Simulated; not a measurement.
# Simulated STM of WGe2P4, 2 layers, AA', part 3 of 4

Aim: Tersoff-Hamann images and vacuum spectra of WGe2P4, 2 layers, AA'.

Plane-wave DFT, PBE-D3(BJ), built-in PAW (the session's first sound run).

So far. Step 2 (Relaxing the slab): The lattice constant a goes from 3.580 to 3.495 Å. Step 3 (Band densities for the images): Over the biases and setpoints the corrugation runs from 0.0065 to 0.60 Å.

### 4. Another functional: hamiltonian.xc = "r2scan"

This step: plane-wave DFT, r2SCAN, built-in PAW; Tersoff-Hamann images, but for the change named below.

The geometry is kept and the functional is r2SCAN; other changes against the main runs: but for the change named below files, cutoff 420 → 500 and no dispersion term, which doesn't act on the electrons.

input.yaml

```yaml
crystal:
  lattice:
    - [3.4947866438, 0.0, 0.0]
    - [-1.7473933219, 3.0265740144, 0.0]
    - [0.0, 0.0, 39.2600688416]
  atoms:
    - { symbol: P, position: [0.0, 0.0, 0.2165049693] }
    - { symbol: Ge, position: [0.3333333333, 0.6666666667, 0.2447943469] }
    - { symbol: P, position: [0.3333333333, 0.6666666667, 0.3038977202] }
    - { symbol: W, position: [0.0, 0.0, 0.3394740539] }
    - { symbol: P, position: [0.3333333333, 0.6666666667, 0.3750540834] }
    - { symbol: Ge, position: [0.3333333333, 0.6666666667, 0.4341024257] }
    - { symbol: P, position: [0.0, 0.0, 0.4623625112] }
    - { symbol: P, position: [0.3333333333, 0.6666666667, 0.5376374888] }
    - { symbol: Ge, position: [0.0, 0.0, 0.5658975743] }
    - { symbol: P, position: [0.0, 0.0, 0.6249459166] }
    - { symbol: W, position: [0.3333333333, 0.6666666667, 0.6605259461] }
    - { symbol: P, position: [0.0, 0.0, 0.6961022798] }
    - { symbol: Ge, position: [0.0, 0.0, 0.7552056531] }
    - { symbol: P, position: [0.3333333333, 0.6666666667, 0.7834950307] }
kpoints:
  mp_grid: { grid: [18, 18, 1] }
hamiltonian:
  xc: r2scan
scf:
  occupations: { method: fermi_dirac, width: 0.05 }
  convergence: { dr2_threshold: 1.0e-09 }
  n_extra_bands: 22
efield:
  axis: 3
  dipole_correction: true
  ramp_position: 0.97
  ramp_width: 0.06
output:
  band_densities: [{ e_range: [-2.0, 0] }, { e_range: [0, 2.0] }]
  write_potential: true
  write_density: true
  volumetric_format: npy
```

Command:

```
$ dft run input.yaml --threads 4 --pin off --max-ram 6144MiB --backend cpu --events-out ev --progress --plain --runs-dir out
```

Numbers of over 12 decimals in the logs are rounded to 6 here.

The log of the run:

```text
[...]
Crystal: 14 atoms, lattice volume = 415.263 Å³
Basis set: ecut = 500 eV, 10535 PW (Γ), exchange–correlation on 108×108×1152 points (64 copies of the dense FFT grid, shifted against one another)
Bands: 84, of which v1, the nominal top of the filled ones, is band 62 counted from 1 (61 counted from 0)
Symmetry: 6 space group operations
k-points: 37 of 324 (time reversal used)
[...]
SCF iter   1: F=—  HF=-44081.561867 eV  |F-HF|=—  |Δ(HF+E_count)|=         —  Δρ=7.10e-3  dr2=8.40e-1  dr2_τ=1.98e-1  ethr=1.77e-3  p=0.000 e·Å  D=9.45e-15 V/Å  ΔV_dip=-0.00 eV  dr2_dipole=4.29e-10  V_vac-E_F(+/−)=5.24/5.24 eV  ⟨swp⟩=8.6  Hψ=15352  notcnv=0  defer=143
[...]
SCF iter  18: F=-44081.638065 eV  HF=-44081.638065 eV  |F-HF|=1.46e-10  |Δ(HF+E_count)|=  4.58e-10  Δρ=5.74e-8  dr2=1.54e-11  dr2_τ=7.80e-13  ethr=1.00e-12  p=-0.000 e·Å  D=-3.64e-8 V/Å  ΔV_dip=0.00 eV  dr2_dipole=1.42e-13  V_vac-E_F(+/−)=4.98/4.98 eV  ⟨swp⟩=2.0  Hψ=6392  notcnv=0
SCF 1 converged in 18 iterations: F = -44081.638065 eV  dr2 = 1.54e-11
[...]
SCF converged after 18 iterations
an eigenvalue changed by more than its tolerance at an iteration that met the thresholds in force, so the SCF went on 1 time: the last check found none over its tolerance
Free energy (F): -44081.638065 eV
[...]
Internal energy: -44081.637811 eV  (E = F + TS)
E sigma→0 (E₀):  -44081.637938 eV
Entropy (-TS):   -0.000255 eV (-0.018 meV/atom)
Fermi energy:    4.514832 eV
Dipole field:    D = 0.000000 V/Å  (p = 0.000001 e·Å, saw-weighted, corrected)
Work function:   Φ+ = 4.9813 eV   Φ− = 4.9813 eV
[...]
--- Band table (eV; the first three rows and the last of 37) ---
  k-point 0: bands = [... 58 lower, 3.5902, 3.5902, 3.7369, 4.3088, 6.9810, 6.9810, 6.9867, 6.9867, ... 18 higher]
  k-point 1: bands = [... 58 lower, 3.4574, 3.4930, 3.7829, 4.2665, 6.8731, 6.9033, 7.0775, 7.0802, ... 18 higher]
  k-point 2: bands = [... 58 lower, 3.2411, 3.2961, 3.7505, 4.1124, 6.6199, 6.6967, 6.7420, 6.9575, ... 18 higher]
  k-point 36: bands = [... 58 lower, 2.7751, 2.7751, 3.9812, 4.0020, 4.7411, 4.7411, 5.4674, 5.4674, ... 18 higher]
--- Band densities, each state counted as filled ---
  window                                       electrons  max residual (eV)  cut levels
  e_range: [-2, 0]                              8.043210             2.5e-6           0
  e_range: [0, 2]                               9.037037             4.4e-4           0
```

It took 2.5 min on 4 threads of Arm Neoverse V1, shared host; peak memory 2.9 GiB.

Numbers from this step:

- energy at zero smearing: -44081.6379 eV
- dipole along the normal: 7.25e-7 e·Å
- decay constant at -2 V: 1.331 Å⁻¹
- decay constant at +2 V: 1.085 Å⁻¹

Tip height over the top atom over a1 and a2. Constant current at the density 3.375e-04 e/Å^3, sample bias -2 V.

Ten even steps from '0' (2.19 Å) to '9' (2.74 Å):
```
001223455667777766554322100
012234566777777776654322100
122345677788888777654322100
223456778888888877654322111
234567788999998877654322112
345677889999998877654322122
456778899999998877654322223
456788999999998876543322233
567789999999998776543222234
567889999999988765443222344
677889999999887765432222345
677889999998877654322222345
677889999988776543321123345
677888888887765443211123445
677788888777654432111123445
667777777766544321111123445
566777776655433211001123345
556666665544332110001123344
455555554443221110011122344
444444443332211111111122333
333333333222211111111222233
222222222222222222222222222
222222222222233333322222222
111111122233334443333222111
000011223344444444443322110
000012233445555555443322100
000122344556666665544322100
```
Columns: a1 from 0 to 0.963; rows upwards: a2 from 0 to 0.963.

Tip height over the top atom over a1 and a2. Constant current at the density 6.267e-04 e/Å^3, sample bias +2 V.

Values in Å, 12 rows by 16 columns, each cell a mean:
```
2.36 2.38 2.41 2.45 2.48 2.51 2.53 2.54 2.54 2.52 2.50 2.47 2.43 2.40 2.37 2.35
2.40 2.42 2.45 2.48 2.51 2.53 2.55 2.55 2.54 2.52 2.49 2.46 2.43 2.40 2.39 2.38
2.44 2.47 2.49 2.52 2.54 2.55 2.56 2.55 2.54 2.52 2.49 2.47 2.44 2.43 2.42 2.43
2.49 2.51 2.53 2.55 2.56 2.57 2.57 2.56 2.54 2.52 2.50 2.48 2.47 2.46 2.47 2.47
2.52 2.53 2.54 2.56 2.56 2.56 2.56 2.55 2.54 2.53 2.51 2.51 2.50 2.50 2.51 2.51
2.53 2.54 2.54 2.55 2.55 2.55 2.54 2.54 2.53 2.53 2.53 2.53 2.53 2.53 2.53 2.53
2.53 2.53 2.52 2.53 2.53 2.53 2.53 2.53 2.53 2.54 2.54 2.54 2.54 2.54 2.54 2.53
2.50 2.50 2.49 2.49 2.49 2.50 2.51 2.52 2.54 2.54 2.55 2.55 2.55 2.54 2.53 2.52
2.46 2.45 2.45 2.45 2.46 2.48 2.50 2.52 2.54 2.54 2.55 2.54 2.53 2.52 2.50 2.48
2.41 2.40 2.41 2.42 2.45 2.47 2.50 2.52 2.54 2.54 2.54 2.53 2.51 2.49 2.46 2.44
2.37 2.37 2.38 2.41 2.44 2.47 2.50 2.52 2.53 2.54 2.53 2.51 2.48 2.45 2.42 2.39
2.35 2.36 2.38 2.42 2.46 2.49 2.51 2.53 2.53 2.53 2.51 2.49 2.46 2.42 2.38 2.36
```
Columns: a1 from 0 to 0.963; rows upwards: a2 from 0 to 0.963.

The gap is 0.43 eV.

### 5. Another functional: hamiltonian.xc = "lda"

This step: plane-wave DFT, LDA, built-in PAW; Tersoff-Hamann images, but for the change named below.

The geometry is kept and the functional is LDA; other changes against the main runs: but for the change named below files and no dispersion term, which doesn't act on the electrons.

input.yaml, as its differences from that of step 4:

```diff
@@ -23,3 +23,3 @@
 hamiltonian:
-  xc: r2scan
+  xc: lda
 scf:
```

The log of the run:

```text
[...]
Crystal: 14 atoms, lattice volume = 415.263 Å³
Basis set: ecut = 420 eV, 8081 PW (Γ)
Bands: 84, of which v1, the nominal top of the filled ones, is band 62 counted from 1 (61 counted from 0)
Symmetry: 6 space group operations
k-points: 37 of 324 (time reversal used)
[...]
SCF iter   1: F=—  HF=-42932.197263 eV  |F-HF|=—  |Δ(HF+E_count)|=         —  Δρ=7.77e-3  dr2=1.46e0  ethr=1.77e-3  p=0.000 e·Å  D=2.72e-14 V/Å  ΔV_dip=-0.00 eV  dr2_dipole=2.78e-7  V_vac-E_F(+/−)=5.46/5.46 eV  ⟨swp⟩=8.7  Hψ=15439  notcnv=0  defer=125
[...]
SCF iter  16: F=-42932.051501 eV  HF=-42932.051501 eV  |F-HF|=6.55e-10  |Δ(HF+E_count)|=  4.51e-10  Δρ=2.73e-7  dr2=8.23e-10  ethr=1.00e-12  p=0.000 e·Å  D=2.41e-7 V/Å  ΔV_dip=-0.00 eV  dr2_dipole=3.22e-12  V_vac-E_F(+/−)=5.06/5.06 eV  ⟨swp⟩=12.9  Hψ=13369  notcnv=0
SCF 1 converged in 16 iterations: F = -42932.051501 eV  dr2 = 8.23e-10
[...]
SCF converged after 16 iterations
Free energy (F): -42932.051501 eV
[...]
Internal energy: -42932.050591 eV  (E = F + TS)
E sigma→0 (E₀):  -42932.051046 eV
Entropy (-TS):   -0.000910 eV (-0.065 meV/atom)
Fermi energy:    4.338550 eV
Dipole field:    D = -0.000001 V/Å  (p = -0.000003 e·Å, saw-weighted, corrected)
Work function:   Φ+ = 5.0639 eV   Φ− = 5.0638 eV
[...]
--- Band table (eV; the first three rows and the last of 37) ---
  k-point 0: bands = [... 58 lower, 3.5684, 3.5684, 3.6158, 4.2060, 6.7238, 6.7238, 6.7301, 6.7301, ... 18 higher]
  k-point 1: bands = [... 58 lower, 3.4379, 3.4754, 3.6796, 4.1676, 6.5778, 6.6135, 6.7635, 6.8160, ... 18 higher]
  k-point 2: bands = [... 58 lower, 3.2348, 3.2725, 3.6488, 4.0178, 6.2733, 6.3522, 6.3786, 6.6260, ... 18 higher]
  k-point 36: bands = [... 58 lower, 2.8196, 2.8196, 3.7944, 3.8195, 4.4971, 4.4971, 5.1196, 5.1196, ... 18 higher]
--- Band densities, each state counted as filled ---
  window                                       electrons  max residual (eV)  cut levels
  e_range: [-2, 0]                              9.629630             3.3e-6           0
  e_range: [0, 2]                              11.160494             5.0e-4           0
```

Elapsed: 72 s, on 4 threads; peak memory 1.9 GiB.

This step gave:

| Quantity | Value |
| --- | --- |
| energy at zero smearing | -42932.0510 eV |
| dipole along the normal | -3.29e-6 e·Å |
| decay constant at -2 V | 1.324 Å⁻¹ |
| decay constant at +2 V | 1.057 Å⁻¹ |

Tip height over the top atom over a1 and a2. Constant current at the density 4.541e-04 e/Å^3, sample bias -2 V.

Ten even steps from '0' (2.17 Å) to '9' (2.74 Å):
```
001234556677776655432100
012345667788877665432100
123456778888887765432111
234567788999887765432111
345678899999988765432112
456778999999987765432223
456789999999987654322223
567889999999887654322234
567899999999876543222234
678899999998876543222345
678899999988765432222345
678889998887654322122345
677888888776543211112345
667778777665432111112345
566777766554321100112345
556666655443211000112344
455555544332211001122334
444444433222111111122233
333333322222211112222223
222222222222222222222222
111111222233333333222211
000111223344444443322111
000112334455555544332110
000123445566666554432100
```
Columns: a1 from 0 to 0.958; rows upwards: a2 from 0 to 0.958.

Tip height over the top atom over a1 and a2. Constant current at the density 1.053e-03 e/Å^3, sample bias +2 V.

Ten even steps from '0' (2.35 Å) to '9' (2.56 Å):
```
001234567889988765432100
012345678899988765432100
123456788999988765432111
234567889999988765432222
345678899999988765433333
556788999999988765544444
667889999999988766554455
778899999999988776655566
788999999999988777666677
889999999999988877777778
899999999999988887777888
899999999999888888888888
888888888888888888888888
888888888888888888888888
777777777788888888888888
766666667778888888888877
655555566777888888887776
544444556677888888877665
333333455677888888776554
222223445677888887765443
111123445678888887654432
000123456778888877654321
000123456788888876543210
000123567788888776532100
```
Columns: a1 from 0 to 0.958; rows upwards: a2 from 0 to 0.958.

The gap is 0.29 eV.

### 6. A changed input

This step: plane-wave DFT, PBE-D3(BJ), built-in PAW; Tersoff-Hamann images.

A run with a changed input: it repeats the earlier run that gave the images with kpoints.mp_grid.grid from [18, 18, 1] to [5, 5, 1]; its output block differs too.

input.yaml, as its differences from that of step 5:

```diff
@@ -21,5 +21,6 @@
 kpoints:
-  mp_grid: { grid: [18, 18, 1] }
+  mp_grid: { grid: [5, 5, 1] }
 hamiltonian:
-  xc: lda
+  xc: pbe
+  dispersion: d3bj
 scf:
```

The log of the run:

```text
[...]
Crystal: 14 atoms, lattice volume = 415.263 Å³
Basis set: ecut = 420 eV, 8081 PW (Γ)
Bands: 84, of which v1, the nominal top of the filled ones, is band 62 counted from 1 (61 counted from 0)
Symmetry: 6 space group operations
k-points: 5 of 25 (time reversal used)
[...]
SCF iter   1: F=—  HF=-44001.786110 eV  |F-HF|=—  |Δ(HF+E_count)|=         —  Δρ=4.33e-3  dr2=6.50e-1  ethr=1.77e-3  p=0.000 e·Å  D=2.72e-14 V/Å  ΔV_dip=-0.00 eV  dr2_dipole=8.37e-8  V_vac-E_F(+/−)=4.99/4.99 eV  ⟨swp⟩=8.2  Hψ=2010  notcnv=0  defer=15
[...]
SCF iter  13: F=-44001.730159 eV  HF=-44001.730159 eV  |F-HF|=3.57e-10  |Δ(HF+E_count)|=  7.28e-10  Δρ=2.04e-7  dr2=4.53e-10  ethr=1.00e-12  p=0.000 e·Å  D=1.87e-7 V/Å  ΔV_dip=-0.00 eV  dr2_dipole=6.49e-12  V_vac-E_F(+/−)=4.73/4.73 eV  ⟨swp⟩=12.0  Hψ=1817  notcnv=0
SCF 1 converged in 13 iterations: F = -44001.730159 eV  dr2 = 4.53e-10
[...]
SCF converged after 13 iterations
Free energy (F): -44001.730159 eV
[...]
Internal energy: -44001.729880 eV  (E = F + TS)
E sigma→0 (E₀):  -44001.730019 eV
Entropy (-TS):   -0.000279 eV (-0.020 meV/atom)
Fermi energy:    4.709860 eV
Dipole field:    D = -0.000002 V/Å  (p = -0.000005 e·Å, saw-weighted, corrected)
Work function:   Φ+ = 4.7345 eV   Φ− = 4.7344 eV
[...]
--- Band table (eV; the first three rows and the last of 5) ---
  k-point 0: bands = [... 58 lower, 3.8057, 3.8057, 3.8763, 4.4400, 6.9670, 6.9670, 6.9726, 6.9726, ... 18 higher]
  k-point 1: bands = [... 58 lower, 2.9725, 3.3165, 3.6471, 3.7622, 6.0244, 6.2422, 6.2913, 6.6036, ... 18 higher]
  k-point 2: bands = [... 58 lower, 2.8641, 2.8769, 2.8929, 2.9504, 5.1706, 5.4891, 5.7770, 6.0008, ... 18 higher]
  k-point 4: bands = [... 58 lower, 2.7342, 2.9107, 3.6363, 3.6648, 5.0931, 5.1405, 5.4691, 5.6345, ... 18 higher]
--- Band densities, each state counted as filled ---
  window                                       electrons  max residual (eV)  cut levels
  e_range: [-2, 0]                             10.080000             2.7e-6           0
  e_range: [0, 2]                              12.000000             2.7e-4           0
```

Elapsed: 9.2 s, on 4 threads; peak memory 1 GiB.

| quantity | this run | earlier run | difference |
| --- | --- | --- | --- |
| decay constant at -2 V (Å⁻¹) | 1.297 | 1.293 | 0.0038 |
| corrugation at -2 V, setpoint from 2.5 Å (Å) | 0.6283 | 0.6044 | 0.024 |
| decay constant at +2 V (Å⁻¹) | 1.020 | 1.009 | 0.011 |
| corrugation at +2 V, setpoint from 2.5 Å (Å) | 0.2531 | 0.2556 | -0.0025 |

What moves beyond 0.01 in its unit (for the dipole 0.5 % and 5e-5 e·Å, for corrugations under 0.1 Å a tenth of their size): corrugation at -2 V, setpoint from 2.5 Å (+0.0239 Å) and decay constant at +2 V (+0.0112 Å⁻¹).

The change shows in the results, which are not taken further.

(Part 3 of 4 ends here.)

[Logs are printed without paths, hosts, clocks, repeated set-up lines and the standing remarks that a program may print on its own settings, such as how far it seeks lower states.]

[Hosts, paths, dates, database ids (printed as entryN), source tags and the programs' standing remarks are cut or masked in the printed files.]
